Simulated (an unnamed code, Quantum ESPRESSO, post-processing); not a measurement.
# Gate doping of 2H-WOS, 2 layers, AB stacking, part 4 of 9

Aim: where the induced charge goes and how the bands change when 2H-WOS, 2 layers, AB stacking is doped by a gate.

Quantum ESPRESSO 7.5; plane-wave DFT, PBEsol, GBRV ultrasoft pseudopotentials; geometry by the unnamed code with PAW datasets.

So far. Step 6 (Bands along a path: neutral sheet, no gate): Along this path the valence top lies at Γ and the conduction bottom at K.

**7. Self-consistent run: charge -0.0323 e against a gate**

gate = .true. adds a charged plate at zgate that balances tot_charge; a barrier (block_1 to block_2, block_height) keeps the electrons off it, and dipfield leaves the far side free of field. Negative tot_charge adds electrons. The total energies that the log prints beside a gate are not used here.

The input, g1.in:

```
&control
  prefix = 'g1'
  outdir = './out'
  pseudo_dir = './pseudo'
  calculation = 'scf'
  tprnfor = .true.
  tefield = .true.
  dipfield = .true.
  gate = .true.
/
&system
  ibrav = 0
  nat = 6
  ntyp = 3
  ecutwfc = 40
  ecutrho = 200
  occupations = 'smearing'
  smearing = 'fd'
  degauss = 0.004
  edir = 3
  emaxpos = 0.173041
  eopreg = 0.01
  eamp = 0.0
  zgate = 0.185041
  block = .true.
  block_1 = 0.121234
  block_2 = 0.248848
  block_height = 2.0
  tot_charge = -0.0323
  nbnd = 32
/
&electrons
  conv_thr = 1e-07
  mixing_beta = 0.4
  electron_maxstep = 120
  mixing_mode = 'local-TF'
  startingpot = 'file'
/
ATOMIC_SPECIES
  S   32.0600  s_pbesol_v1.4.uspp.F.UPF
  W   183.8400  w_pbesol_v1.2.uspp.F.UPF
  O   15.9990  o_pbesol_v1.2.uspp.F.UPF
CELL_PARAMETERS angstrom
  2.98865459685019 0.00000000000000 -0.00000000000000
  -1.49432729842510 2.58825080400941 0.00000000000000
  -0.00000000000000 0.00000000000000 31.34440771600000
ATOMIC_POSITIONS crystal
  S   0.333333333333 0.666666666667 0.366239957312
  W   -0.000000000000 -0.000000000000 0.418428826952
  O   0.333333333333 0.666666666667 0.455704283434
  S   0.666666666667 0.333333333333 0.545751728520
  W   0.333333333333 0.666666666667 0.597887905060
  O   0.666666666667 0.333333333333 0.635197217023
K_POINTS automatic
  12 12 1 0 0 0
```

Started as:

```sh
cp -r out/g0.save out/g1.save
OMP_NUM_THREADS=1 mpirun -n 4 pw.x -nk 4 -in g1.in > g1.out
```

What it wrote:

```text
[banner, memory and clock lines left out]
Program PWSCF v.7.5 starts
[citation notice left out]

[...]
Message from routine setup:
[...]
bravais-lattice index     =            0
     lattice parameter (alat)  =       5.6477  a.u.
     unit-cell volume          =    1636.2089 (a.u.)^3
     number of atoms/cell      =            6
     number of atomic types    =            3
     number of electrons       =        52.03
     number of Kohn-Sham states=           32
     kinetic-energy cutoff     =      40.0000  Ry
     charge density cutoff     =     200.0000  Ry
     scf convergence threshold =      1.0E-07
     mixing beta               =       0.4000
     number of iterations used =            8  local-TF  mixing
     Exchange-correlation= SLA  PW   PSX  PSC
                           (   1   4  10   8   0   0   0)

[...]
PseudoPot. # 1 for S  read from file:
     ./pseudo/s_pbesol_v1.4.uspp.F.UPF
     Pseudo is Ultrasoft + core correction, Zval =  6.0
     Generated by new atomic code, or converted to UPF format
     Using radial grid of  907 points,  6 beta functions with:
                l(1) =   0
                l(2) =   0
                l(3) =   1
                l(4) =   1
                l(5) =   2
                l(6) =   2
     Q(r) pseudized with  8 coefficients,  rinner =    1.300   1.300   1.300
                                                       1.300   1.300

     PseudoPot. # 2 for W  read from file:
     ./pseudo/w_pbesol_v1.2.uspp.F.UPF
     Pseudo is Ultrasoft + core correction, Zval = 14.0
     Generated by new atomic code, or converted to UPF format
     Using radial grid of  923 points,  8 beta functions with:
                l(1) =   0
                l(2) =   0
                l(3) =   0
                l(4) =   1
                l(5) =   1
                l(6) =   2
                l(7) =   2
                l(8) =   3
     Q(r) pseudized with  6 coefficients,  rinner =    1.350   1.350   1.350
                                                       1.350   1.350   1.350
                                                       1.350

     PseudoPot. # 3 for O  read from file:
     ./pseudo/o_pbesol_v1.2.uspp.F.UPF
     Pseudo is Ultrasoft + core correction, Zval =  6.0
     Generated by new atomic code, or converted to UPF format
     Using radial grid of  737 points,  5 beta functions with:
                l(1) =   0
                l(2) =   0
                l(3) =   1
                l(4) =   1
                l(5) =   2
     Q(r) pseudized with  8 coefficients,  rinner =    0.900   0.900   0.900
                                                       0.900   0.900

     atomic species   valence    mass     pseudopotential
     S                 6.00    32.06000     S ( 1.00)
     W                14.00   183.84000     W ( 1.00)
     O                 6.00    15.99900     O ( 1.00)

      6 Sym. Ops. (no inversion) found

                                    s                        frac. trans.

      isym =  1     identity

 cryst.   s( 1) = (     1          0          0      )
                  (     0          1          0      )
                  (     0          0          1      )

 cart.    s( 1) = (  1.0000000 -0.0000000  0.0000000 )
                  (  0.0000000  1.0000000  0.0000000 )
                  (  0.0000000  0.0000000  1.0000000 )

      isym =  2     120 deg rotation - cryst. axis [0,0,1]

 cryst.   s( 2) = (     0          1          0      )
                  (    -1         -1          0      )
                  (     0          0          1      )

 cart.    s( 2) = ( -0.5000000 -0.8660254  0.0000000 )
                  (  0.8660254 -0.5000000  0.0000000 )
                  (  0.0000000  0.0000000  1.0000000 )

      isym =  3     120 deg rotation - cryst. axis [0,0,-1]

 cryst.   s( 3) = (    -1         -1          0      )
                  (     1          0          0      )
                  (     0          0          1      )

 cart.    s( 3) = ( -0.5000000  0.8660254  0.0000000 )
                  ( -0.8660254 -0.5000000  0.0000000 )
                  (  0.0000000  0.0000000  1.0000000 )

      isym =  4     inv. 180 deg rotation - cart. axis [1,0,0]

 cryst.   s( 4) = (    -1          0          0      )
                  (     1          1          0      )
                  (     0          0          1      )

 cart.    s( 4) = ( -1.0000000 -0.0000000  0.0000000 )
                  (  0.0000000  1.0000000  0.0000000 )
                  (  0.0000000  0.0000000  1.0000000 )

      isym =  5     inv. 180 deg rotation - cryst. axis [0,1,0]

 cryst.   s( 5) = (     1          1          0      )
                  (     0         -1          0      )
                  (     0          0          1      )

 cart.    s( 5) = (  0.5000000  0.8660254  0.0000000 )
                  (  0.8660254 -0.5000000  0.0000000 )
                  (  0.0000000  0.0000000  1.0000000 )

      isym =  6     inv. 180 deg rotation - cryst. axis [1,1,0]

 cryst.   s( 6) = (     0         -1          0      )
                  (    -1          0          0      )
                  (     0          0          1      )

 cart.    s( 6) = (  0.5000000 -0.8660254  0.0000000 )
                  ( -0.8660254 -0.5000000  0.0000000 )
                  (  0.0000000  0.0000000  1.0000000 )

[...]
number of k points=    19  Fermi-Dirac smearing, width (Ry)=  0.0040
[...]
Dense  grid:    78165 G-vectors     FFT dimensions: (  25,  25, 270)

     Smooth grid:    55883 G-vectors     FFT dimensions: (  24,  24, 240)

[...]
total energy              =    -438.40289553 Ry
     estimated scf accuracy    <       0.00000040 Ry

     iteration # 26     ecut=    40.00 Ry     beta= 0.40
[...]
[...]
------------------
[...]
negative rho (up, down):  1.340E-01 0.000E+00

[...]
Dipole               -0.5371 Ry au,         -1.3651 Debye
[...]
total energy              =    -438.40289551 Ry
     estimated scf accuracy    <       0.00000014 Ry

     iteration # 27     ecut=    40.00 Ry     beta= 0.40
[...]
[...]
------------------
[...]
negative rho (up, down):  1.340E-01 0.000E+00

[...]
Dipole               -0.5368 Ry au,         -1.3645 Debye
[...]
End of self-consistent calculation

          k = 0.0000 0.0000 0.0000 (  6995 PWs)   bands (ev):

   -75.1205 -73.6455 -39.4376 -39.0598 -39.0598 -37.9617 -37.5808 -37.5808
   -19.7527 -18.2171 -15.4634 -13.9233  -7.8650  -6.2685  -5.5043  -5.5043
    -4.0115  -3.9864  -3.9864  -2.4812  -2.4812  -2.2356  -0.9784  -0.9784
    -0.2396   1.2525   2.0672   2.0672   2.6223   2.6223   3.4893   3.5700

     occupation numbers
     1.0000   1.0000   1.0000   1.0000   1.0000   1.0000   1.0000   1.0000
     1.0000   1.0000   1.0000   1.0000   1.0000   1.0000   1.0000   1.0000
     1.0000   1.0000   1.0000   1.0000   1.0000   1.0000   1.0000   1.0000
     1.0000   0.8127   0.0000   0.0000   0.0000   0.0000   0.0000   0.0000

          k = 0.0000 0.0962 0.0000 (  7012 PWs)   bands (ev):

   -75.1178 -73.6428 -39.4291 -39.1055 -39.0698 -37.9532 -37.6265 -37.5908
   -19.6975 -18.1619 -15.3846 -13.8453  -7.7222  -6.1456  -5.6985  -5.4383
    -4.2009  -3.9607  -3.9193  -2.7531  -2.5928  -2.2309  -1.2331  -1.0899
    -0.3796   1.0826   1.9855   2.0748   2.4148   2.7683   3.4652   3.5834

     occupation numbers
     1.0000   1.0000   1.0000   1.0000   1.0000   1.0000   1.0000   1.0000
     1.0000   1.0000   1.0000   1.0000   1.0000   1.0000   1.0000   1.0000
     1.0000   1.0000   1.0000   1.0000   1.0000   1.0000   1.0000   1.0000
     1.0000   0.9899   0.0000   0.0000   0.0000   0.0000   0.0000   0.0000

[...]
the Fermi energy is     1.3323 ev

!    total energy              =    -438.40289547 Ry
     estimated scf accuracy    <       0.00000004 Ry
     smearing contrib. (-TS)   =      -0.00048413 Ry
     internal energy E=F+TS    =    -438.40241135 Ry

     The total energy is F=E-TS. E is the sum of the following terms:
     one-electron contribution =   -5572.92203788 Ry
     hartree contribution      =    2790.35848405 Ry
     xc contribution           =    -113.20834218 Ry
     ewald contribution        =    2466.79871117 Ry
     electric field correction =       0.00221337 Ry
     gate field correction     =      -9.43143987 Ry

     convergence has been achieved in  27 iterations

     negative rho (up, down):  1.340E-01 0.000E+00

     Forces acting on atoms (cartesian axes, Ry/au):

     atom    1 type  1   force =     0.00000000    0.00000000    0.00890569
     atom    2 type  2   force =     0.00000000    0.00000000   -0.00200789
     atom    3 type  3   force =     0.00000000    0.00000000   -0.01011238
     atom    4 type  1   force =     0.00000000   -0.00000000    0.01110776
     atom    5 type  2   force =     0.00000000   -0.00000000    0.00218694
     atom    6 type  3   force =     0.00000000    0.00000000   -0.01008012
     The non-local contrib.  to forces
     atom    1 type  1   force =     0.00000000   -0.00000000    0.21887062
     atom    2 type  2   force =     0.00000000    0.00000000   -0.03128055
     atom    3 type  3   force =     0.00000000    0.00000000   -1.31505799
     atom    4 type  1   force =     0.00000000    0.00000000    0.23709174
     atom    5 type  2   force =     0.00000000   -0.00000000   -0.02665236
     atom    6 type  3   force =     0.00000000    0.00000000   -1.32785921
     The ionic contribution  to forces
     atom    1 type  1   force =     0.00000000   -0.00000000  -84.38364753
     atom    2 type  2   force =    -0.00000000    0.00000000 -104.88389200
     atom    3 type  3   force =     0.00000000   -0.00000000   -7.81293422
     atom    4 type  1   force =    -0.00000000    0.00000000    6.54104893
     atom    5 type  2   force =     0.00000000   -0.00000000  107.40543721
     atom    6 type  3   force =    -0.00000000    0.00000000   83.13398761
     The local contribution  to forces
     atom    1 type  1   force =     0.00000000   -0.00000000   84.07400186
     atom    2 type  2   force =     0.00000000   -0.00000000  104.68331417
     atom    3 type  3   force =     0.00000000   -0.00000000    9.02124221
     atom    4 type  1   force =    -0.00000000    0.00000000   -6.83418205
     atom    5 type  2   force =     0.00000000   -0.00000000 -107.53380076
     atom    6 type  3   force =    -0.00000000    0.00000000  -81.88163217
     The core correction contribution to forces
     atom    1 type  1   force =    -0.00000000    0.00000000   -0.00600015
     atom    2 type  2   force =    -0.00000000   -0.00000000    0.00531095
     atom    3 type  3   force =     0.00000000   -0.00000000    0.00698688
     atom    4 type  1   force =     0.00000000   -0.00000000   -0.00680346
     atom    5 type  2   force =    -0.00000000    0.00000000    0.00611443
     atom    6 type  3   force =    -0.00000000    0.00000000    0.00704713
     The Hubbard contrib.    to forces
     atom    1 type  1   force =     0.00000000    0.00000000    0.00000000
     atom    2 type  2   force =     0.00000000    0.00000000    0.00000000
     atom    3 type  3   force =     0.00000000    0.00000000    0.00000000
     atom    4 type  1   force =     0.00000000    0.00000000    0.00000000
     atom    5 type  2   force =     0.00000000    0.00000000    0.00000000
     atom    6 type  3   force =     0.00000000    0.00000000    0.00000000
     The SCF correction term to forces
     atom    1 type  1   force =    -0.00000000    0.00000000   -0.00005070
     atom    2 type  2   force =     0.00000000    0.00000002   -0.00063823
     atom    3 type  3   force =     0.00000000   -0.00000000   -0.00030606
     atom    4 type  1   force =     0.00000000   -0.00000000   -0.00012658
     atom    5 type  2   force =     0.00000003   -0.00000002   -0.00025540
     atom    6 type  3   force =     0.00000000    0.00000000    0.00006883

     Gate contribution to forces:
     atom    1 type  1   force =     0.00000000    0.00000000    0.05621258
     atom    2 type  2   force =     0.00000000    0.00000000    0.10969089
     atom    3 type  3   force =     0.00000000    0.00000000    0.04043779
     atom    4 type  1   force =     0.00000000    0.00000000    0.02456018
     atom    5 type  2   force =     0.00000000    0.00000000    0.03585696
     atom    6 type  3   force =     0.00000000    0.00000000    0.00878870

     Total force =     0.020381     Total SCF correction =     0.000768

[...]
```

This step gave:

* Fermi energy: 1.332 eV

The run needed 27 iterations to bring the estimated error under 1e-07 Ry.

**8. Density by pp.x**

The input, g1.rho.in:

```
&inputpp
  prefix = 'g1'
  outdir = './out'
  filplot = 'g1.rho.dat'
  plot_num = 0
/
```

Started as:

```sh
OMP_NUM_THREADS=1 mpirun -n 4 pp.x -in g1.rho.in > g1.rho.out
```

Numbers from this step:

- electrons by integration: 52.03 e

The density integrates to 52.032 electrons, as the 52.03 of the input ask.

**9. Electrostatic potential**

The potential should show the barrier, the kink at the plate, the step of the dipole correction and a flat far side.

The input, g1.pot.in:

```
&inputpp
  prefix = 'g1'
  outdir = './out'
  filplot = 'g1.pot.dat'
  plot_num = 11
/
```

Started as:

```sh
OMP_NUM_THREADS=1 mpirun -n 4 pp.x -in g1.pot.in > g1.pot.out
```

What it wrote:

```text
[banner, memory and clock lines left out]
Program POST-PROC v.7.5 starts
[citation notice left out]

[...]
./out/g1.save/

[...]
negative rho (up, down):  1.340E-01 0.000E+00

     Adding external electric field

     Computed dipole along edir(3) :
        Dipole               -0.5368 Ry au,         -1.3645 Debye
        Dipole field         -0.0041 Ry au,

        Potential amp.        0.4835 Ry
        Total length         58.6400 bohr

     Calling punch_plot, plot_num =  11

     Adding external electric field

     Computed dipole along edir(3) :
        Dipole               -0.5368 Ry au,         -1.3645 Debye
        Dipole field         -0.0041 Ry au,

        Potential amp.        0.4835 Ry
        Total length         58.6400 bohr

     Writing data to file  g1.pot.dat
     Message from routine chdens:
     namelist plot not found or invalid, exiting
```

Electrostatic potential energy of an electron, with the sawtooth; zero at the Fermi level. Table of potential energy, planar mean by z:

```
z (Å)  potential energy, planar mean (eV)
    0                                6.39
    1                                6.39
    2                                6.39
    3                                6.39
    4                                23.8
    5                                33.6
    6                                27.1
    7                                27.9
    8                                1.40
    9                                2.13
   10                                2.30
   11                               -8.73
   12                               -10.6
   13                               -16.2
   14                               -11.4
   15                                2.89
   16                                3.01
   17                               -15.9
   18                               -8.09
   19                               -13.8
   20                               -7.70
   21                                5.94
   22                                6.38
   23                                6.39
   24                                6.39
   25                                6.39
   26                                6.39
   27                                6.39
   28                                6.39
   29                                6.39
   30                                6.39
   31                                6.39
```

**10. Induced charge**

The planar mean oscillates, so the rows of the table below give means over windows of 1 Å about each position, cut where the curve ends. Its maxima inside the range that stand out by 2 % of the span (Å: e/Å³): 10.4: 0.00278, 13.1: 0.00100, 14.3: 3.5e-5, 16.1: 1.4e-4, 18.7: 6.9e-5. Its minima: 12.4: -6.1e-4, 13.6: -2.9e-4, 14.9: -1.7e-4, 18.1: -3.0e-5, 20.0: -5.7e-5.

The planar mean by z; means over each step:

```
z (Å)  planar mean (e/Å³)
    5             -1.8e-8
    6             -2.8e-7
    7             -3.2e-6
    8              2.8e-5
    9              3.9e-4
   10             0.00196
   11             0.00153
   12              6.8e-5
   13              2.2e-4
   14             -6.4e-5
   15             -1.1e-4
   16              9.8e-5
   17              4.7e-5
   18             -8.3e-6
   19              2.4e-5
   20             -2.8e-6
   21              3.9e-6
   22              6.5e-7
   23              9.3e-8
```

The running integral, electrons below z by z:

```
z (Å)  running integral, electrons below z (e/Å²)
    6                                     -9.1e-8
    7                                     -1.3e-6
    8                                     -1.8e-6
    9                                      1.4e-4
   10                                     0.00124
   11                                     0.00352
   12                                     0.00418
   13                                     0.00398
   14                                     0.00412
   15                                     0.00404
   16                                     0.00406
   17                                     0.00414
   18                                     0.00416
   19                                     0.00417
   20                                     0.00417
   21                                     0.00417
   22                                     0.00418
   23                                     0.00418
   24                                     0.00418
   25                                     0.00418
   26                                     0.00418
   27                                     0.00418
   28                                     0.00418
   29                                     0.00418
   30                                     0.00418
   31                                     0.00418
```

(Part 4 of 9 ends here.)

[Logs are printed without paths, hosts, clocks, repeated set-up lines and the standing remarks that a program may print on its own settings, such as how far it seeks lower states.]

[Hosts, paths, dates, database ids (printed as entryN), source tags and the programs' standing remarks are cut or masked in the printed files.]

[Maps of the electrostatic potential energy from the unnamed code leave out the sawtooth potential of an applied field or a dipole correction, so their vacuum need not be flat; planar profiles and work functions include it.]
